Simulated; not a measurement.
**BP monolayer: modes against biaxial strain in the plane of the sheet**

Wanted: the shifts of the zone-centre modes of BP monolayer with strain.

Program: an electronic-structure code. Level of theory: DFT LDA, scalar-relativistic, plane waves, PAW; PAW set soft_1. Results are calculated unless marked as measured.

## 1. Starting point

The cell holds 2 atoms: 1 B and 1 P. Cell: a = 3.210 Å, b = 3.210 Å, c = 23.800 Å, α = 90.0°, β = 90.0°, γ = 120.0°. Vacuum lies along c. The height across the vacuum is the one that the program set for its solve, not the one typed.

## 2. Relaxation

The cell and atoms are relaxed, since residual forces and stress would shift the frequencies. The program lengthens the typed cell of 20.0 Å along the normal to 23.8 Å, as its cut-off of the electrostatics needs, and moves no atom.

Input file input.yaml:

```yaml
crystal:
  lattice:
    - [3.21, 0.0, 0.0]
    - [-1.605, 2.77994, 0.0]
    - [0.0, 0.0, 20.0]
  atoms:
    - { symbol: B, position: [0.333333, 0.666667, 0.5] }
    - { symbol: P, position: [0.666667, 0.333333, 0.5] }
  periodic: [true, true, false]
kpoints:
  mp_grid: { grid: [12, 12, 1] }
hamiltonian:
  xc: lda
  pseudopotentials: { kind: paw, paw: { folder: soft_1 }, xc_functional: pbe }
scf:
  occupations: { method: gaussian, width: 0.02 }
output:
  forces: true
  stress: true
  eigenvalues: true
  write_density: true
  write_potential: true
  elf: true
  volumetric_format: npy
relax:
  adjacent_minimum: "off"
  f_tol: 0.005
  max_steps: 80
  cell: { stress_2d_tol: 0.02 }
```

Started as:

```
$ dft run input.yaml --threads 4 --pin off --max-ram 16384MiB --backend cpu --events-out ev --progress --plain --runs-dir out
```

Numbers of over 12 decimals in the logs are rounded to 6 here.

Log:

```text
Warning: crystal.periodic: the lattice vector that does not repeat stood 0.000° off the slab's normal, 20.000 Å along it as the deck builds it. The run solves the slab on a vector along the normal, 23.800 Å long, with every atom where it was (on the deck's vector they left 20.00 Å outside them, and the widest stretch free of ions among them is 0.00 Å). A fractional position that the run reports is one of the run's ce [...]
Warning: the atoms were moved onto the symmetric positions of the space group found under crystal.symmetry.tolerance 1.0e-5 (fractional; no operation is sought that the atoms, as they stand in a round, miss by more than twice it, and no atom is moved by as much as it), and the run uses the moved positions. Before a round's move an operation carried an atom to 3.21e-6 Å from where it should land, the largest such dist [...]
crystal.periodic: the lattice vector that does not repeat stood 0.000° off the slab's normal, 20.000 Å along it as the deck builds it. The run solves the slab on a vector along the normal, 23.800 Å long, with every atom where it was (on the deck's vector they left 20.00 Å outside them, and the widest stretch free of ions among them is 0.00 Å). A fractional position that the run reports is one of the run's cell, which [...]
Engine: dft, aarch64-unknown-linux-gnu
Pseudopotentials: kind: paw
Pseudopotential: B, paw, valence charge 3, recommended cutoff 420 eV (normal), soft_1/B.paw
Pseudopotential: P, paw, valence charge 5, recommended cutoff 420 eV (normal), soft_1/P.paw
Functional definition: SPW92
  exchange = slater_x
  correlation = pw_c
Crystal: 2 atoms, lattice volume = 212.382 Å³
Basis set: ecut = 420 eV, 4207 PW (Γ)
Bands: 8, of which v1, the nominal top of the filled ones, is band 4 counted from 1 (3 counted from 0)
Symmetry: 12 space group operations
Space group: P-6m2 (ITA 187), of the structure as read, at distance tolerance 6.0e-5 Å
k-points: 19 of 144 (time reversal used)
Non-local potential: B, projectors of the file, l = 0: 2, l = 1: 2, l = 2: 1
Non-local potential: P, projectors of the file, l = 0: 2, l = 1: 2, l = 2: 1
PAW form: soft (Blöchl's): semilocal exchange-correlation on the pseudo side does not see the compensation charge
PAW frozen core: B, regenerated for the run's functional, and the local potential with it (the file was generated under x = pbe(κ = 0.804, μ = 0.219515), c = pbe(β = 0.066725))
PAW frozen core: P, regenerated for the run's functional, and the local potential with it (the file was generated under x = pbe(κ = 0.804, μ = 0.219515), c = pbe(β = 0.066725))
PAW one-centre angular grid: B, 110 points (default); XC on 64 Gauss nodes
PAW one-centre angular grid: P, 110 points (default); XC on 64 Gauss nodes
Initial density: superposition of atomic densities (neutral atoms: chi_scale 0, normalization atom)
Initial wavefunctions: pseudopotential atomic-orbital guess
Functional: x = slater, c = lda
SCF iter   1: F=—  HF=-876.459690 eV  |F-HF|=—  |Δ(HF+E_count)|=         —  Δρ=3.08e-2  dr2=2.43e0  ethr=3.10e-3  ⟨swp⟩=12.2  Hψ=2203  notcnv=0
preconditioner: auto → LDOS  [insulator: Δε(μ)=0.025 eV  Ē_g=11.937 eV  σ=0.020 eV  W_gap=0.63  n_scr=10 (ndim 8)  ℏωp=7.2 eV  f_vac=0.770  D(μ)=1.05/eV (n_scr^D=6)  ε∞_Penn≈1.4  β→1.0]
SCF iter   2: F=—  HF=-875.592114 eV  |F-HF|=—  |Δ(HF+E_count)|=   8.68e-1  Δρ=1.03e-2  dr2=1.51e-1  ethr=3.10e-3  ⟨swp⟩=5.2  Hψ=636  notcnv=0
preconditioner: auto → none  [insulator: Δε(μ)=1.031 eV  Ē_g=11.168 eV  σ=0.020 eV  W_gap=1.00  n_scr=10 (ndim 8)  ℏωp=7.2 eV  f_vac=0.786  D(μ)=0.00/eV (n_scr^D=0)  ε∞_Penn≈1.4  β→0.5]
SCF iter   3: F=—  HF=-875.574103 eV  |F-HF|=—  |Δ(HF+E_count)|=   1.80e-2  Δρ=1.76e-3  dr2=3.32e-3  ethr=1.89e-3  ⟨swp⟩=3.1  Hψ=411  notcnv=0
SCF iter   4: F=—  HF=-875.576756 eV  |F-HF|=—  |Δ(HF+E_count)|=   2.65e-3  Δρ=6.35e-4  dr2=1.18e-3  ethr=4.15e-5  ⟨swp⟩=4.6  Hψ=473  notcnv=0
SCF iter   5: F=—  HF=-875.576511 eV  |F-HF|=—  |Δ(HF+E_count)|=   2.45e-4  Δρ=9.75e-5  dr2=9.02e-6  ethr=1.47e-5  ⟨swp⟩=2.5  Hψ=300  notcnv=0
SCF iter   6: F=—  HF=-875.576531 eV  |F-HF|=—  |Δ(HF+E_count)|=   1.96e-5  Δρ=1.07e-5  dr2=1.96e-7  ethr=1.13e-7  ⟨swp⟩=3.3  Hψ=376  notcnv=0
iter 7 did not close the SCF: its close was put off until two iterations running show no level that it waits for move by more than its bar (scf_convergence_deferred on its scf_iter line)
SCF iter   7: F=-875.576532 eV  HF=-875.576532 eV  |F-HF|=5.51e-10  |Δ(HF+E_count)|=   9.41e-7  Δρ=1.20e-6  dr2=1.57e-9  ethr=1.25e-9  ⟨swp⟩=18.8  Hψ=1722  notcnv=0
iter 8 did not close the SCF: its close was put off until two iterations running show no level that it waits for move by more than its bar (scf_convergence_deferred on its scf_iter line)
SCF iter   8: F=-875.576532 eV  HF=-875.576532 eV  |F-HF|=2.14e-11  |Δ(HF+E_count)|=  6.43e-10  Δρ=2.98e-7  dr2=8.66e-11  ethr=1.97e-11  ⟨swp⟩=7.6  Hψ=928  notcnv=0
SCF iter   9: F=-875.576532 eV  HF=-875.576532 eV  |F-HF|=9.09e-13  |Δ(HF+E_count)|=  1.94e-11  Δρ=5.82e-8  dr2=3.31e-12  ethr=1.08e-12  ⟨swp⟩=6.9  Hψ=802  notcnv=0
SCF 1 converged in 9 iterations: F = -875.576532 eV  dr2 = 3.31e-12
  greatest PAW one-centre occupation: 0.763 electrons in one spin orbital (limit 2), on the P atom at site 1 (counted from 0), in its partial waves of l = 0
relax step   1: F+E_penalty+E_count = -875.57653202 eV  Δ(F+E_penalty+E_count) = +0.000e0 eV  max|allowed force component| = 1.480e-16 eV/Å  Δτ_max = 0.0000 Å  P = -1.807 N/m  Ω = 212.382 Å³  fix = [c, alpha, beta]  reactions: c -0.000 N/m  (9 SCF iters, dr2 threshold 1.00e-7 eV, accepted)
Crystal: 2 atoms, lattice volume = 210.459 Å³
Basis set: ecut = 420 eV, 4147 PW (Γ)
Initial density: handed on by an earlier stage of this run
Initial wavefunctions: those handed on with the density
iter 1 solved again at ethr=2.96e-5 eV; its pass at ethr=3.10e-3 eV (dr2=2.37e-3 eV) is discarded
SCF iter   1: F=—  HF=-875.584544 eV  |F-HF|=—  |Δ(HF+E_count)|=         —  Δρ=8.30e-4  dr2=2.26e-3  ethr=2.96e-5  ⟨swp⟩=2.8  Hψ=1680  notcnv=0
preconditioner: auto → none  [insulator: Δε(μ)=0.791 eV  Ē_g=11.276 eV  σ=0.020 eV  W_gap=1.00  n_scr=10 (ndim 8)  ℏωp=7.2 eV  f_vac=0.788  D(μ)=0.00/eV (n_scr^D=0)  ε∞_Penn≈1.4]
SCF iter   2: F=—  HF=-875.583756 eV  |F-HF|=—  |Δ(HF+E_count)|=   7.88e-4  Δρ=2.53e-4  dr2=1.63e-4  ethr=2.82e-5  ⟨swp⟩=2.7  Hψ=302  notcnv=0
SCF iter   3: F=—  HF=-875.583697 eV  |F-HF|=—  |Δ(HF+E_count)|=   5.86e-5  Δρ=7.54e-5  dr2=1.09e-5  ethr=2.04e-6  ⟨swp⟩=3.1  Hψ=271  notcnv=0
[...]
SCF iter   1: F=—  HF=-875.587784 eV  |F-HF|=—  |Δ(HF+E_count)|=         —  Δρ=9.89e-4  dr2=3.15e-3  ethr=4.10e-5  ⟨swp⟩=2.6  Hψ=1692  notcnv=0
preconditioner: auto → none  [insulator: Δε(μ)=0.768 eV  Ē_g=11.340 eV  σ=0.020 eV  W_gap=1.00  n_scr=12 (ndim 8)  ℏωp=7.3 eV  f_vac=0.789  D(μ)=0.00/eV (n_scr^D=0)  ε∞_Penn≈1.4]
SCF iter   2: F=—  HF=-875.586675 eV  |F-HF|=—  |Δ(HF+E_count)|=   1.11e-3  Δρ=2.93e-4  dr2=2.12e-4  ethr=3.94e-5  ⟨swp⟩=3.0  Hψ=316  notcnv=0
SCF iter   3: F=—  HF=-875.586605 eV  |F-HF|=—  |Δ(HF+E_count)|=   6.96e-5  Δρ=8.78e-5  dr2=1.39e-5  ethr=2.65e-6  ⟨swp⟩=2.8  Hψ=259  notcnv=0
SCF iter   4: F=—  HF=-875.586595 eV  |F-HF|=—  |Δ(HF+E_count)|=   1.02e-5  Δρ=2.85e-5  dr2=1.03e-6  ethr=1.74e-7  ⟨swp⟩=2.7  Hψ=253  notcnv=0
iter 5 did not close the SCF: its close was put off until two iterations running show no level that it waits for move by more than its bar (scf_convergence_deferred on its scf_iter line)
SCF iter   5: F=-875.586594 eV  HF=-875.586594 eV  |F-HF|=3.52e-8  |Δ(HF+E_count)|=   3.87e-7  Δρ=5.67e-6  dr2=5.66e-8  ethr=2.50e-9  ⟨swp⟩=17.6  Hψ=1622  notcnv=0
iter 6 did not close the SCF: its close was put off until two iterations running show no level that it waits for move by more than its bar (scf_convergence_deferred on its scf_iter line)
SCF iter   6: F=-875.586594 eV  HF=-875.586594 eV  |F-HF|=1.85e-10  |Δ(HF+E_count)|=   2.12e-8  Δρ=4.78e-7  dr2=3.52e-10  ethr=7.07e-10  ⟨swp⟩=9.4  Hψ=1074  notcnv=0
SCF iter   7: F=-875.586594 eV  HF=-875.586594 eV  |F-HF|=2.05e-12  |Δ(HF+E_count)|=  1.16e-10  Δρ=3.92e-8  dr2=2.75e-12  ethr=4.40e-12  ⟨swp⟩=6.9  Hψ=921  notcnv=0
SCF 3 converged in 7 iterations: F = -875.586594 eV  dr2 = 2.75e-12
  greatest PAW one-centre occupation: 0.766 electrons in one spin orbital (limit 2), on the P atom at site 1 (counted from 0), in its partial waves of l = 0
relax step   3: F+E_penalty+E_count = -875.58659429 eV  Δ(F+E_penalty+E_count) = -2.901e-3 eV  max|allowed force component| = 1.850e-16 eV/Å  Δτ_max = 0.0000 Å  P = +0.042 N/m  Ω = 208.232 Å³  energy of the carried Pulay correction = +2.732e-4 eV  fix = [c, alpha, beta]  reactions: c +0.000 N/m  (7 SCF iters, dr2 threshold 2.00e-7 eV, accepted)
[...]
relax step   4: F+E_penalty+E_count = -875.58659319 eV  Δ(F+E_penalty+E_count) = +1.105e-6 eV  max|allowed force component| = 9.252e-17 eV/Å  Δτ_max = 0.0000 Å  P = -0.001 N/m  Ω = 208.324 Å³  energy of the carried Pulay correction = +2.671e-4 eV  fix = [c, alpha, beta]  reactions: c -0.000 N/m  (4 SCF iters, dr2 threshold 4.49e-9 eV, accepted)
Initial wavefunctions: pseudopotential atomic-orbital guess (no wavefunctions were taken with the density)
iter 1 solved again at ethr=7.43e-6 eV; its pass at ethr=3.10e-3 eV (dr2=5.95e-4 eV) is discarded
SCF iter   1: F=—  HF=-875.586360 eV  |F-HF|=—  |Δ(HF+E_count)|=         —  Δρ=1.20e-5  dr2=4.06e-8  ethr=7.43e-6  ⟨swp⟩=4.0  Hψ=2686  notcnv=0
eigensolver tolerance schedule: the retry pair's looser diagonalisation over-reported the residual by 14634.83 of it (diagonalisation noise at an unbounded share of the residual, at the tolerance the schedule requests for it); recorded, not acted on — ethr = c·dr2/N_el stays at c = 1.0e-1
preconditioner: auto → none  [insulator: Δε(μ)=0.804 eV  Ē_g=11.305 eV  σ=0.020 eV  W_gap=1.00  n_scr=12 (ndim 8)  ℏωp=7.3 eV  f_vac=0.789  D(μ)=0.00/eV (n_scr^D=0)  ε∞_Penn≈1.4]
SCF iter   2: F=—  HF=-875.586354 eV  |F-HF|=—  |Δ(HF+E_count)|=   5.95e-6  Δρ=6.42e-6  dr2=2.03e-8  ethr=5.08e-10  ⟨swp⟩=5.6  Hψ=471  notcnv=0
SCF iter   3: F=—  HF=-875.586354 eV  |F-HF|=—  |Δ(HF+E_count)|=   8.99e-9  Δρ=3.21e-6  dr2=2.56e-9  ethr=2.53e-10  ⟨swp⟩=2.9  Hψ=245  notcnv=0
SCF iter   4: F=—  HF=-875.586354 eV  |F-HF|=—  |Δ(HF+E_count)|=   3.95e-9  Δρ=1.35e-6  dr2=5.62e-10  ethr=3.20e-11  ⟨swp⟩=1.8  Hψ=189  notcnv=0
SCF iter   5: F=—  HF=-875.586354 eV  |F-HF|=—  |Δ(HF+E_count)|=  8.32e-10  Δρ=3.79e-7  dr2=1.66e-10  ethr=7.03e-12  ⟨swp⟩=1.9  Hψ=201  notcnv=0
SCF iter   6: F=—  HF=-875.586354 eV  |F-HF|=—  |Δ(HF+E_count)|=  1.14e-13  Δρ=7.33e-8  dr2=9.74e-12  ethr=2.07e-12  ⟨swp⟩=2.8  Hψ=256  notcnv=0
SCF iter   7: F=-875.586354 eV  HF=-875.586354 eV  |F-HF|=6.82e-13  |Δ(HF+E_count)|=  4.55e-13  Δρ=3.17e-8  dr2=2.14e-12  ethr=1.00e-12  ⟨swp⟩=9.7  Hψ=1007  notcnv=0
SCF 5 converged in 7 iterations: F = -875.586354 eV  dr2 = 2.14e-12
relax step   5: F+E_penalty+E_count = -875.58635391 eV  Δ(F+E_penalty+E_count) = +2.393e-4 eV  max|allowed force component| = 1.758e-16 eV/Å  Δτ_max = 0.0000 Å  P = -0.007 N/m  Ω = 208.324 Å³  fix = [c, alpha, beta]  reactions: c -0.000 N/m  stress off target by 6.91e-3 N/m on what of the cell is left free  SCF on the basis re-selected at this cell (its energy is not comparable with the rows above)  (7 SCF iters)
basis re-selected at this cell: Δ(F+E_penalty+E_count) = +2.393e-4 eV, ΔP = -0.006 N/m vs the last step (what re-selecting the basis moved, of the pressure what is left beyond the Pulay correction that the steps carried, after the strain that the cell walked since its last selection, with what the two solves' SCF thresholds leave and, on support functions, any second-order correction that the steps lacked; it is no m [...]
WARN: The output density's exchange-correlation potential varies sharply where the density is thin. Do not read a vacuum level from v_tot or v_xc, or from such a field of the output density. On a cell that repeats whose density bears no net charge and no dipole along the vacuum's axis use v_es (v_loc + v_h of the components); under efield.dipole_correction with no amplitude use v_es + v_field, which holds any externa [...]
SCF converged after 7 iterations
Free energy (F): -875.586354 eV
Harris-Foulkes:  -875.586354 eV  (|F-HF|=6.82e-13)
Internal energy: -875.586354 eV  (E = F + TS)
E sigma→0 (E₀):  -875.586354 eV
Fermi energy:    -4.863298 eV
--- Per-component energies (eV) ---
  E_band       = -90.797902
  E_kinetic    = 118.875686
  E_local      = -3598.618684  (includes V_loc(G=0)·N_el)
  E_nonlocal   = 42.641276
  E_hartree    = 1728.379249
  E_xc         = -104.303183
  E_vxc        = -99.028654  (∫ρ·V_xc dr)
  E_paw        = -601.563909  (= ΣΔE_a)
  E_vpaw       = -11.426016  (= ΣTr[D̂ρ^β])
  E_aug_tail   = 0.000008  (compensation charges beyond the density's cutoff)
  E_ewald      = 1538.840018
  E_core_change = 0.163186  (= ΣΔE_core)
  E_smearing   = -0.000000  (= −TS)
  E_closure    = 0.000000  (closes the sum)
  Σ components = -875.586354   (vs F -875.586354, Δ=0.00e0)
--- Forces (eV/Å), atoms counted from 1 ---
  atom   1  B      0.00000000     0.00000000     0.00000000
  atom   2  P     -0.00000000     0.00000000     0.00000000
  max |Σ_I F_I| component: 3.89e-16 eV/Å
--- 2D stress c σ (N/m, compression-positive) ---
       -0.006909      -0.000000       0.000000
       -0.000000      -0.006909      -0.000000
        0.000000      -0.000000      -0.000000
  P = ½ c Tr σ = -0.0069 N/m
--- Band table (eV; the first three rows and the last of 19) ---
  k-point 0: bands = ["-19.0630", "-9.5854", "-6.9319", "-6.9319", "-1.5763 (-1.5764°)", "-0.5880", "-0.5880", "-0.2532"]
  k-point 1: bands = ["-18.9556", "-9.4677", "-7.4603", "-7.1420", "-1.4553 (-1.4554°)", "-0.7727 (-0.7727°)", "-0.1501", "-0.1190"]
  k-point 2: bands = ["-18.6363", "-9.1170", "-8.7189", "-7.6265", "-1.2995 (-1.2995°)", "-0.9567 (-0.9567°)", "0.2801", "0.9507"]
  k-point 18: bands = ["-15.5588", "-13.1432", "-11.7202", "-5.2654", "-4.4612", "0.9167", "2.0575", "3.0826"]
  ° read free of the cell's end (the report's vacuum.weakly_bound_levels)
--- Relaxed structure (4 steps of the walk, 4 accepted, 1 SCFs on fresh bases) ---
  F+E_penalty+E_count = -875.58635391 eV   max|allowed force component| = 1.758e-16 eV/Å   (the final SCF, on the basis selected at the relaxed cell)
  cell:  # Å, volume = 208.3243 Å³
    - [3.179188, 0, 0]
    - [-1.589594, 2.753257, 0]
    - [0, 0, 23.8]
  atoms:
    - { symbol: B, position: [0.333333, 0.666667, 0.420168] }
    - { symbol: P, position: [0.666667, 0.333333, 0.420168] }
```

Elapsed: 7 s, on 4 threads of Arm Neoverse V1, shared host; peak memory 0.44 GiB; 26 s of CPU time.

Relaxation path:

| step | energy less that of the first step (eV) | largest force component (eV/Å) | volume (Å³) |
| --- | --- | --- | --- |
| 1 | 0.0000 | 0.0000 | 212.38 |
| 2 | -0.0072 | 0.0000 | 210.46 |
| 3 | -0.0101 | 0.0000 | 208.23 |
| 4 | -0.0101 | 0.0000 | 208.32 |
| 5* | -0.0098 | 0.0000 | 208.32 |

Relaxation steps marked * repeat the geometry before them on a plane-wave basis chosen anew for their cell, so energy and pressure can jump there.

The run keeps the 12 symmetry operations that it works with, so distortions that break them were not tested.

| cell as run | before | after | change |
| --- | --- | --- | --- |
| a (Å) | 3.210 | 3.179 | -1.0 % |
| b (Å) | 3.210 | 3.179 | -1.0 % |

Final coordinates:

```
B P
1.0
     3.17919    0.00000    0.00000
    -1.58959    2.75326    0.00000
     0.00000    0.00000   23.80000
B P
1 1
Direct
  0.33333 0.66667 0.42017
  0.66667 0.33333 0.42017
```

This step gave:

```yaml
gap_on_the_k_mesh: 0.8042 eV
area_per_atom: 4.377 Å²
```

Valence density in the ab plane at fractional z = 0.420, with atoms of B and P within 0.2 Å of it. It is the smooth field of the valence electrons, not physical close to the nuclei.

Ten even steps from '0' (0.1 e/Å³) to '9' (1.1 e/Å³):
```
0001357997531000
0012468986421000
1124578875421100
2345665665432212
4567633676543333
6788535887665456
9998668999875568
9987678999854589
9765567998522589
6544456885101588
4322346752002566
2111235542124553
1001234555555432
0000135688865310
0000236899863200
0001246999642100
```
Columns run along a (3.2 Å), rows up along b (3.2 Å). Atoms in or near the plane, at fractional coordinates: B at (0.33, 0.67), P at (0.67, 0.33).

ELF in the ab plane at fractional z = 0.420, with atoms of B and P within 0.2 Å of it. It is the smooth field of the valence electrons, not physical close to the nuclei.

Ten even steps from '0' (0.00) to '9' (0.95):
```
0024689999864200
1235688888653210
2455554455554222
5665310135665434
8885100158886556
9984000489986568
9984114999974479
9985358999831389
9985589998300389
9865689983000389
8655688730000378
5434566410001466
2222455433334554
1012356788876532
0002468999986420
0012589999985210
```
Columns run along a (3.2 Å), rows up along b (3.2 Å). Atoms in or near the plane, at fractional coordinates: B at (0.33, 0.67), P at (0.67, 0.33).

Electrostatic potential energy in the ab plane at fractional z = 0.420, with atoms of B and P within 0.2 Å of it. With pseudopotentials it is smooth inside the atoms' cores, unlike the true potential.

Ten even steps from '0' (-55 eV) to '9' (-3 eV):
```
9999987777899999
9999875457899999
9998631136899999
9986211126899999
8873111137888888
8751111157876567
7741111477532235
7753235774100014
7776677741000014
8888888510000015
8999987300000037
9999986200000268
9999985200002589
9999986311136899
9999987544578999
9999988777889999
```
Columns run along a (3.2 Å; values clipped at the 3rd and 97th percentile), rows up along b (3.2 Å). Atoms in or near the plane, at fractional coordinates: B at (0.33, 0.67), P at (0.67, 0.33).

(Continued in part 2 of 3.)

[Logs are printed without paths, hosts, clocks, repeated set-up lines and the standing remarks that a program may print on its own settings, such as how far it seeks lower states.]

[Hosts, paths, dates, database ids (printed as entryN), source tags and the programs' standing remarks are cut or masked in the printed files.]
